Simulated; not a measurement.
# Simulated STM of Cu(100)-p(2x2)-Au, bridge site

Aim: Tersoff-Hamann images and vacuum spectra of Cu(100)-p(2x2)-Au, bridge site.

Method: plane-wave DFT, PBE, built-in PAW, in the first sound run; inputs show where later runs differ.

**1. Starting point**

The cell holds 17 atoms: 16 Cu and 1 Au. Cell: a = 5.105 Å, b = 5.105 Å, c = 24.832 Å, α = 90.0°, β = 90.0°, γ = 90.0°. Vacuum lies along c.

**2. Relaxing the slab**

The structure is relaxed first, because levels and dipoles at a surface follow the positions of the outer atoms.

input.yaml

```yaml
crystal:
  lattice:
    - [5.1053109602, 0.0, 0.0]
    - [0.0, 5.1053109602, 0.0]
    - [0.0, 0.0, 24.8317506077]
  atoms:
    - { symbol: Cu, position: [0.25, 0.25, 0.3423036955] }
    - { symbol: Cu, position: [0.25, 0.75, 0.3423036955] }
    - { symbol: Cu, position: [0.75, 0.25, 0.3423036955] }
    - { symbol: Cu, position: [0.75, 0.75, 0.3423036955] }
    - { symbol: Cu, position: [0.0, 0.0, 0.4149928921] }
    - { symbol: Cu, position: [0.0, 0.5, 0.4149928921] }
    - { symbol: Cu, position: [0.5, 0.0, 0.4149928921] }
    - { symbol: Cu, position: [0.5, 0.5, 0.4149928921] }
    - { symbol: Cu, position: [0.25, 0.25, 0.4876820886] }
    - { symbol: Cu, position: [0.25, 0.75, 0.4876820886] }
    - { symbol: Cu, position: [0.75, 0.25, 0.4876820886] }
    - { symbol: Cu, position: [0.75, 0.75, 0.4876820886] }
    - { symbol: Cu, position: [0.0, 0.0, 0.5603712851] }
    - { symbol: Cu, position: [0.0, 0.5, 0.5603712851] }
    - { symbol: Cu, position: [0.5, 0.0, 0.5603712851] }
    - { symbol: Cu, position: [0.5, 0.5, 0.5603712851] }
    - { symbol: Au, position: [0.25, 0.0, 0.6576963045] }
kpoints:
  mp_grid: { grid: [6, 6, 1] }
hamiltonian:
  xc: pbe
scf:
  occupations: { method: fermi_dirac, width: 0.1 }
  convergence: { dr2_threshold: 1.0e-08 }
efield:
  axis: 3
  dipole_correction: true
  ramp_position: 0.97
  ramp_width: 0.06
relax:
  f_tol: 0.015
  max_steps: 90
  constraints: [{ sites: [0, 1, 2, 3, 4, 5, 6, 7] }]
output:
  write_potential: true
  write_density: true
  volumetric_format: npy
```

Command:

```console
dft run input.yaml --threads 4 --pin off --max-ram 12288MiB --backend cpu --events-out ev --progress --plain --runs-dir out
```

Numbers of over 12 decimals in the logs are rounded to 6 here.

Output:

```text
Engine: dft, x86_64-unknown-linux-gnu
Pseudopotentials: kind: paw
Pseudopotential: Cu, paw, valence charge 19, recommended cutoff 420 eV (normal), Cu.paw
Pseudopotential: Au, paw, valence charge 19, recommended cutoff 420 eV (normal), Au.paw
Functional definition: PBE
  parameter kappa = 0.804
  parameter beta = 0.066725
  exchange = pbe_x(kappa = kappa, mu = beta*pi^2/3)
  correlation = pbe_c(beta = beta)
Crystal: 17 atoms, lattice volume = 647.220 Å³
Basis set: ecut = 420 eV, 12643 PW (Γ), exchange–correlation on 72×72×360 points (8 copies of the dense FFT grid, shifted against one another)
Bands: 194, of which v1, the nominal top of the filled ones, is band 162 counted from 1 (161 counted from 0)
Symmetry: 4 space group operations
Space group: Pmm2 (ITA 25), of the structure as read, at distance tolerance 8.7e-5 Å
k-points: 16 of 36
Non-local potential: Cu, projectors of the file, l = 0: 3, l = 1: 2, l = 2: 3, l = 3: 1
Non-local potential: Au, projectors of the file, l = 0: 3, l = 1: 2, l = 2: 2, l = 3: 1
PAW form: soft (Blöchl's): semilocal exchange-correlation on the pseudo side does not see the compensation charge
PAW one-centre angular grid: Cu, 590 points (default); XC on 64 Gauss nodes
PAW one-centre angular grid: Au, 590 points (default); XC on 64 Gauss nodes
Initial density: superposition of atomic densities (neutral atoms: chi_scale 0, normalization atom), corrected by the library's trained network
Initial wavefunctions: pseudopotential atomic-orbital guess
Functional: x = pbe(κ = 0.804, μ = 0.219515), c = pbe(β = 0.066725)
SCF iter   1: F=—  HF=-119146.567026 eV  |F-HF|=—  |Δ(HF+E_count)|=         —  Δρ=1.98e-3  dr2=1.07e-1  ethr=1.77e-3  p=-0.029 e·Å  D=-8.12e-3 V/Å  ΔV_dip=0.20 eV  dr2_dipole=2.35e-2  V_vac-E_F(+/−)=4.64/4.44 eV  ⟨swp⟩=7.7  Hψ=13303  notcnv=0  defer=158
efield: sawtooth ramp at fractional position 0.9700 (set: `efield.ramp_position`, or a place that a band, a saddle search or an elastic batch's reference lends), width 0.0600; the density the first Hamiltonian is built on has a dipole p = -0.029 e·Å; the dipole correction subtracts the counter field D = -8.12e-3 V/Å, which shifts the + side's vacuum level by +0.20 eV against the − side's; the planar-averaged density in the ramp window peaks in size at 5.0e-5 e/Å³
preconditioner: auto → LDOS  [metal: Δε(μ)=0.058 eV  Ē_g=7.819 eV  σ=0.100 eV  W_gap=0.14  n_scr=138 (ndim 8)  ℏωp=20.0 eV  f_vac=0.619  D(μ)=6.05/eV (n_scr^D=22)  β→1.0]
SCF iter   2: F=—  HF=-119146.589902 eV  |F-HF|=—  |Δ(HF+E_count)|=   2.29e-2  Δρ=2.54e-3  dr2=3.27e-2  ethr=3.33e-5  p=-0.055 e·Å  D=-1.55e-2 V/Å  ΔV_dip=0.38 eV  dr2_dipole=4.39e-4  V_vac-E_F(+/−)=4.91/4.53 eV  ⟨swp⟩=2.2  Hψ=5995  notcnv=0  defer=287
SCF iter   3: F=—  HF=-119146.585799 eV  |F-HF|=—  |Δ(HF+E_count)|=   4.10e-3  Δρ=1.57e-3  dr2=9.47e-3  ethr=1.01e-5  p=-0.053 e·Å  D=-1.48e-2 V/Å  ΔV_dip=0.37 eV  dr2_dipole=1.70e-4  V_vac-E_F(+/−)=4.89/4.52 eV  ⟨swp⟩=2.1  Hψ=4550  notcnv=0  defer=287
SCF iter   4: F=—  HF=-119146.583878 eV  |F-HF|=—  |Δ(HF+E_count)|=   1.92e-3  Δρ=3.75e-4  dr2=1.06e-3  ethr=2.93e-6  p=-0.055 e·Å  D=-1.54e-2 V/Å  ΔV_dip=0.38 eV  dr2_dipole=4.18e-5  V_vac-E_F(+/−)=4.89/4.51 eV  ⟨swp⟩=2.9  Hψ=4527  notcnv=0  defer=287
SCF iter   5: F=—  HF=-119146.583778 eV  |F-HF|=—  |Δ(HF+E_count)|=   9.97e-5  Δρ=1.14e-4  dr2=1.17e-4  ethr=3.28e-7  p=-0.056 e·Å  D=-1.58e-2 V/Å  ΔV_dip=0.39 eV  dr2_dipole=3.61e-6  V_vac-E_F(+/−)=4.91/4.52 eV  ⟨swp⟩=2.0  Hψ=4368  notcnv=0  defer=287
SCF iter   6: F=—  HF=-119146.583821 eV  |F-HF|=—  |Δ(HF+E_count)|=   4.30e-5  Δρ=1.06e-4  dr2=5.54e-5  ethr=3.61e-8  p=-0.057 e·Å  D=-1.59e-2 V/Å  ΔV_dip=0.40 eV  dr2_dipole=1.09e-7  V_vac-E_F(+/−)=4.91/4.52 eV  ⟨swp⟩=2.0  Hψ=4410  notcnv=0  defer=287
SCF iter   7: F=—  HF=-119146.583829 eV  |F-HF|=—  |Δ(HF+E_count)|=   7.43e-6  Δρ=2.32e-5  dr2=5.26e-6  ethr=1.72e-8  p=-0.057 e·Å  D=-1.60e-2 V/Å  ΔV_dip=0.40 eV  dr2_dipole=1.77e-7  V_vac-E_F(+/−)=4.92/4.52 eV  ⟨swp⟩=2.0  Hψ=4209  notcnv=0  defer=287
SCF iter   8: F=—  HF=-119146.583917 eV  |F-HF|=—  |Δ(HF+E_count)|=   8.83e-5  Δρ=1.08e-5  dr2=6.36e-7  ethr=1.63e-9  p=-0.057 e·Å  D=-1.60e-2 V/Å  ΔV_dip=0.40 eV  dr2_dipole=1.20e-9  V_vac-E_F(+/−)=4.92/4.52 eV  ⟨swp⟩=2.1  Hψ=4349  notcnv=0  defer=285
SCF iter   9: F=—  HF=-119146.583918 eV  |F-HF|=—  |Δ(HF+E_count)|=   9.75e-7  Δρ=8.74e-6  dr2=3.37e-7  ethr=1.97e-10  p=-0.057 e·Å  D=-1.60e-2 V/Å  ΔV_dip=0.40 eV  dr2_dipole=2.77e-9  V_vac-E_F(+/−)=4.92/4.52 eV  ⟨swp⟩=2.1  Hψ=4503  notcnv=0  defer=285
SCF iter  10: F=—  HF=-119146.583918 eV  |F-HF|=—  |Δ(HF+E_count)|=   1.88e-7  Δρ=2.54e-6  dr2=4.21e-8  ethr=1.04e-10  p=-0.057 e·Å  D=-1.60e-2 V/Å  ΔV_dip=0.40 eV  dr2_dipole=5.93e-10  V_vac-E_F(+/−)=4.92/4.52 eV  ⟨swp⟩=2.0  Hψ=4179  notcnv=0  defer=285
SCF iter  11: F=—  HF=-119146.583918 eV  |F-HF|=—  |Δ(HF+E_count)|=   1.46e-7  Δρ=1.25e-6  dr2=1.06e-8  ethr=3.10e-12  p=-0.057 e·Å  D=-1.60e-2 V/Å  ΔV_dip=0.40 eV  dr2_dipole=5.22e-10  V_vac-E_F(+/−)=4.92/4.52 eV  ⟨swp⟩=9.4  Hψ=20364  notcnv=0
SCF iter  12: F=-119146.583918 eV  HF=-119146.583918 eV  |F-HF|=1.78e-8  |Δ(HF+E_count)|=   1.57e-8  Δρ=6.29e-7  dr2=2.18e-9  ethr=3.10e-12  p=-0.057 e·Å  D=-1.60e-2 V/Å  ΔV_dip=0.40 eV  dr2_dipole=2.31e-10  V_vac-E_F(+/−)=4.92/4.52 eV  ⟨swp⟩=8.8  Hψ=18758  notcnv=0
SCF 1 converged in 12 iterations: F = -119146.583918 eV  dr2 = 2.18e-9
  greatest PAW one-centre occupation: 1.000 electrons in one spin orbital (limit 2), on the Cu atom at site 13 (counted from 0), in its partial waves of l = 0
relax step   1: F+E_penalty+E_count = -119146.58391823 eV  Δ(F+E_penalty+E_count) = +0.000e0 eV  max|allowed force component| = 1.526e0 eV/Å  Δτ_max = 0.0000 Å  (12 SCF iters, accepted)
Initial density: handed on by an earlier stage of this run
Initial wavefunctions: those handed on with the density
iter 1 solved again at ethr=1.01e-4 eV; its pass at ethr=3.10e-3 eV (dr2=3.26e-1 eV) is discarded
SCF iter   1: F=—  HF=-119146.878011 eV  |F-HF|=—  |Δ(HF+E_count)|=         —  Δρ=3.94e-3  dr2=3.08e-1  ethr=1.01e-4  p=-0.057 e·Å  D=-1.60e-2 V/Å  ΔV_dip=0.40 eV  dr2_dipole=8.46e-2  V_vac-E_F(+/−)=4.89/4.49 eV  ⟨swp⟩=1.9  Hψ=10286  notcnv=0  defer=298
[...]
SCF iter   1: F=—  HF=-119146.890234 eV  |F-HF|=—  |Δ(HF+E_count)|=         —  Δρ=2.34e-4  dr2=1.86e-4  ethr=6.42e-7  p=-0.016 e·Å  D=-4.42e-3 V/Å  ΔV_dip=0.11 eV  dr2_dipole=1.34e-7  V_vac-E_F(+/−)=4.62/4.51 eV  ⟨swp⟩=3.3  Hψ=5657  notcnv=0  defer=311
efield: sawtooth ramp at fractional position 0.9700 (set: `efield.ramp_position`, or a place that a band, a saddle search or an elastic batch's reference lends), width 0.0600; the density the first Hamiltonian is built on has a dipole p = -0.016 e·Å; the dipole correction subtracts the counter field D = -4.42e-3 V/Å, which shifts the + side's vacuum level by +0.11 eV against the − side's; the planar-averaged density in the ramp window peaks in size at 3.0e-5 e/Å³
preconditioner: auto → LDOS  [metal: Δε(μ)=0.033 eV  Ē_g=7.873 eV  σ=0.100 eV  W_gap=0.08  n_scr=138 (ndim 8)  ℏωp=20.0 eV  f_vac=0.622  D(μ)=6.06/eV (n_scr^D=22)  β→1.0]
SCF iter   2: F=—  HF=-119146.890209 eV  |F-HF|=—  |Δ(HF+E_count)|=   2.47e-5  Δρ=2.24e-4  dr2=2.08e-4  ethr=5.76e-8  p=-0.016 e·Å  D=-4.38e-3 V/Å  ΔV_dip=0.11 eV  dr2_dipole=2.32e-6  V_vac-E_F(+/−)=4.62/4.51 eV  ⟨swp⟩=2.3  Hψ=5975  notcnv=0  defer=311
SCF iter   3: F=—  HF=-119146.890221 eV  |F-HF|=—  |Δ(HF+E_count)|=   1.19e-5  Δρ=2.64e-4  dr2=2.68e-4  ethr=5.76e-8  p=-0.016 e·Å  D=-4.40e-3 V/Å  ΔV_dip=0.11 eV  dr2_dipole=3.44e-6  V_vac-E_F(+/−)=4.62/4.51 eV  ⟨swp⟩=2.2  Hψ=5184  notcnv=0  defer=311
SCF iter   4: F=—  HF=-119146.890179 eV  |F-HF|=—  |Δ(HF+E_count)|=   4.19e-5  Δρ=1.06e-4  dr2=4.34e-5  ethr=5.76e-8  p=-0.016 e·Å  D=-4.40e-3 V/Å  ΔV_dip=0.11 eV  dr2_dipole=1.81e-7  V_vac-E_F(+/−)=4.62/4.51 eV  ⟨swp⟩=2.0  Hψ=4099  notcnv=0  defer=311
SCF iter   5: F=—  HF=-119146.890147 eV  |F-HF|=—  |Δ(HF+E_count)|=   3.14e-5  Δρ=3.19e-5  dr2=3.83e-6  ethr=1.34e-8  p=-0.016 e·Å  D=-4.39e-3 V/Å  ΔV_dip=0.11 eV  dr2_dipole=2.64e-8  V_vac-E_F(+/−)=4.62/4.51 eV  ⟨swp⟩=2.0  Hψ=4646  notcnv=0  defer=311
SCF iter   6: F=—  HF=-119146.890256 eV  |F-HF|=—  |Δ(HF+E_count)|=   1.08e-4  Δρ=5.93e-6  dr2=1.55e-7  ethr=1.19e-9  p=-0.016 e·Å  D=-4.39e-3 V/Å  ΔV_dip=0.11 eV  dr2_dipole=2.08e-9  V_vac-E_F(+/−)=4.62/4.51 eV  ⟨swp⟩=2.1  Hψ=4759  notcnv=0  defer=311
SCF iter   7: F=—  HF=-119146.890256 eV  |F-HF|=—  |Δ(HF+E_count)|=   2.49e-7  Δρ=2.19e-6  dr2=2.08e-8  ethr=4.81e-11  p=-0.016 e·Å  D=-4.39e-3 V/Å  ΔV_dip=0.11 eV  dr2_dipole=9.38e-10  V_vac-E_F(+/−)=4.62/4.51 eV  ⟨swp⟩=2.4  Hψ=5277  notcnv=0  defer=311
SCF iter   8: F=-119146.890256 eV  HF=-119146.890256 eV  |F-HF|=3.49e-8  |Δ(HF+E_count)|=   9.65e-8  Δρ=1.28e-6  dr2=7.35e-9  ethr=3.10e-12  p=-0.016 e·Å  D=-4.39e-3 V/Å  ΔV_dip=0.11 eV  dr2_dipole=4.84e-10  V_vac-E_F(+/−)=4.62/4.51 eV  ⟨swp⟩=8.9  Hψ=19614  notcnv=0
SCF 6 converged in 8 iterations: F = -119146.890256 eV  dr2 = 7.35e-9
relax step   6: F+E_penalty+E_count = -119146.89025606 eV  Δ(F+E_penalty+E_count) = -1.394e-4 eV  max|allowed force component| = 1.065e-3 eV/Å  Δτ_max = 0.0043 Å  (8 SCF iters, accepted)
NSCF: frozen V_eff on 16 k-points
the band table was solved once a step of the walk had ended and its energy, with any forces and stress, was formed, with the checks that follow a solve (14603 applications of the Hamiltonian). They found nothing against the state; the energy, forces and stress were not computed again (output.eigenvalues in the input reference)
WARN: The output density's exchange-correlation potential varies sharply where the density is thin. Do not read a vacuum level from v_tot or v_xc, or from such a field of the output density. On a cell that repeats whose density bears no net charge and no dipole along the vacuum's axis use v_es (v_loc + v_h of the components); under efield.dipole_correction with no amplitude use v_es + v_field, which holds any externa [...]
SCF converged after 8 iterations
Free energy (F): -119146.890256 eV
Harris-Foulkes:  -119146.890256 eV  (|F-HF|=3.49e-8)
Internal energy: -119146.690778 eV  (E = F + TS)
E sigma→0 (E₀):  -119146.790517 eV
Entropy (-TS):   -0.199478 eV (-11.734 meV/atom)
Fermi energy:    2.323313 eV
Dipole field:    D = -0.004376 V/Å  (p = -0.015651 e·Å, saw-weighted, corrected)
Work function:   Φ+ = 4.6233 eV   Φ− = 4.5147 eV
Levels:          The Fermi level and band energies are counted from a zero that moves with the ramp; work functions are not
--- Per-component energies (eV) ---
  E_band       = -10603.016722
  E_kinetic    = 5399.073271
  E_local      = -768736.289985  (includes V_loc(G=0)·N_el)
  E_nonlocal   = 6341.784986
  E_hartree    = 378072.599632
  E_xc         = -1647.709559
  E_vxc        = -2105.855779  (∫ρ·V_xc dr)
  E_paw        = -36341.934957  (= ΣΔE_a)
  E_vpaw       = -7645.647658  (= ΣTr[D̂ρ^β])
  E_aug_tail   = 0.005902  (compensation charges beyond the density's cutoff)
  E_efield     = 0.000034  (sawtooth field / dipole correction)
  E_vefield    = -1.288343  (∫n·V_field dr)
  E_ewald      = 297765.779896
  E_smearing   = -0.199478  (= −TS)
  E_closure    = -0.000000  (closes the sum)
  Σ components = -119146.890256   (vs F -119146.890256, Δ=0.00e0)
--- Forces (eV/Å), atoms counted from 1 ---
  atom   1  Cu     0.00000000     0.01266517     0.13213451
  atom   2  Cu     0.00000000    -0.01266517     0.13213451
  atom   3  Cu     0.00000000     0.01554933     0.12269784
  atom   4  Cu     0.00000000    -0.01554933     0.12269784
  atom   5  Cu     0.01478410     0.00000000    -0.08126964
  atom   6  Cu    -0.08209635     0.00000000    -0.17271785
  atom   7  Cu    -0.01478410     0.00000000    -0.08126964
  atom   8  Cu     0.08209635     0.00000000    -0.17271785
  atom   9  Cu     0.00000000    -0.00081857    -0.00013345
  atom  10  Cu     0.00000000     0.00081857    -0.00013345
  atom  11  Cu     0.00000000    -0.00046073    -0.00101853
  atom  12  Cu     0.00000000     0.00046073    -0.00101853
  atom  13  Cu    -0.00028621     0.00000000     0.00043174
  atom  14  Cu    -0.00027952     0.00000000     0.00037242
  atom  15  Cu     0.00028621     0.00000000     0.00043174
  atom  16  Cu     0.00027952     0.00000000     0.00037242
  atom  17  Au     0.00000000     0.00000000    -0.00106470
  max |Σ_I F_I| component: 7.06e-5 eV/Å
--- Band table (eV; the first three rows and the last of 16) ---
  k-point 0: bands = [... 158 lower, 2.0016, 2.0158, 2.0193, 2.2914, 2.2914, 2.3375, 2.3798, 2.7737, ... 28 higher]
  k-point 1: bands = [... 158 lower, 1.2490, 2.2069, 2.2163, 2.4869, 2.5576, 2.6254, 3.0680, 3.6650, ... 28 higher]
  k-point 2: bands = [... 158 lower, 1.4969, 2.0963, 2.5780, 2.5995, 3.2635, 3.3117, 3.5455, 3.7264, ... 28 higher]
  k-point 15: bands = [... 158 lower, 1.1792, 1.2175, 1.2609, 1.9042, 2.5537, 2.6537, 2.6592, 3.4310, ... 28 higher]
--- Relaxed structure (6 steps of the walk, 6 accepted, 0 SCFs on fresh bases) ---
  F+E_penalty+E_count = -119146.89025606 eV   max|allowed force component| = 1.065e-3 eV/Å
  atoms:
    - { symbol: Cu, position: [0.25, 0.25, 0.3423036955] }
    - { symbol: Cu, position: [0.25, 0.750000, 0.3423036955] }
    - { symbol: Cu, position: [0.750000, 0.25, 0.3423036955] }
    - { symbol: Cu, position: [0.750000, 0.750000, 0.3423036955] }
    - { symbol: Cu, position: [0.0, 0.0, 0.414993] }
    - { symbol: Cu, position: [0.0, 0.5, 0.414993] }
    - { symbol: Cu, position: [0.5, 0.0, 0.414993] }
    - { symbol: Cu, position: [0.5, 0.5, 0.414993] }
    - { symbol: Cu, position: [0.25, 0.252627, 0.488549] }
    - { symbol: Cu, position: [0.25, 0.747373, 0.488549] }
    - { symbol: Cu, position: [0.750000, 0.251982, 0.489460] }
    - { symbol: Cu, position: [0.750000, 0.748018, 0.489460] }
    - { symbol: Cu, position: [-0.00617, 0.0, 0.559929] }
    - { symbol: Cu, position: [0.00188264, 0.5, 0.563176] }
    - { symbol: Cu, position: [0.506170, 0.0, 0.559929] }
    - { symbol: Cu, position: [0.498117, 0.5, 0.563176] }
    - { symbol: Au, position: [0.25, 0.0, 0.644492] }
```

It took 4 min on 4 threads of Intel Xeon Platinum 8488C (Sapphire Rapids), shared host; peak memory 3.2 GiB.

Relaxation path:

| step | energy less that of the first step (eV) | largest force component (eV/Å) |
| --- | --- | --- |
| 1 | 0.0000 | 1.5261 |
| 2 | -0.2549 | 0.6803 |
| 3 | -0.2828 | 0.6181 |
| 4 | -0.3039 | 0.1036 |
| 5 | -0.3062 | 0.0169 |
| 6 | -0.3063 | 0.0011 |

The run keeps the 4 symmetry operations that it works with, so distortions that break them were not tested.

The atoms that moved most (Å):

| atom | dx | dy | dz | length |
| --- | --- | --- | --- | --- |
| Au17 | 0.000 | 0.000 | -0.328 | 0.328 |
| Cu16 | -0.010 | 0.000 | 0.070 | 0.070 |
| Cu14 | 0.010 | 0.000 | 0.070 | 0.070 |
| Cu12 | 0.000 | -0.010 | 0.044 | 0.045 |
| Cu11 | 0.000 | 0.010 | 0.044 | 0.045 |
| Cu13 | -0.031 | 0.000 | -0.011 | 0.033 |
| Cu15 | 0.031 | 0.000 | -0.011 | 0.033 |
| Cu9 | 0.000 | 0.013 | 0.022 | 0.025 |

Numbers from this step:

* energy at zero smearing: -119146.7905 eV
* work function, upper face: 4.623 eV
* work function, lower face: 4.515 eV
* dipole along the normal: -0.01565 e·Å
* step between the vacuum levels: 0.1087 eV

The relaxation took 6 steps and lowered the energy by 0.31 eV; the largest force on the free atoms ends at 0.0011 eV/Å.

The work function of the upper face is 4.62 eV.

(Continued in part 2 of 3.)

[Logs are printed without paths, hosts, clocks, repeated set-up lines and the standing remarks that a program may print on its own settings, such as how far it seeks lower states.]

[Hosts, paths, dates, database ids (printed as entryN), source tags and the programs' standing remarks are cut or masked in the printed files.]
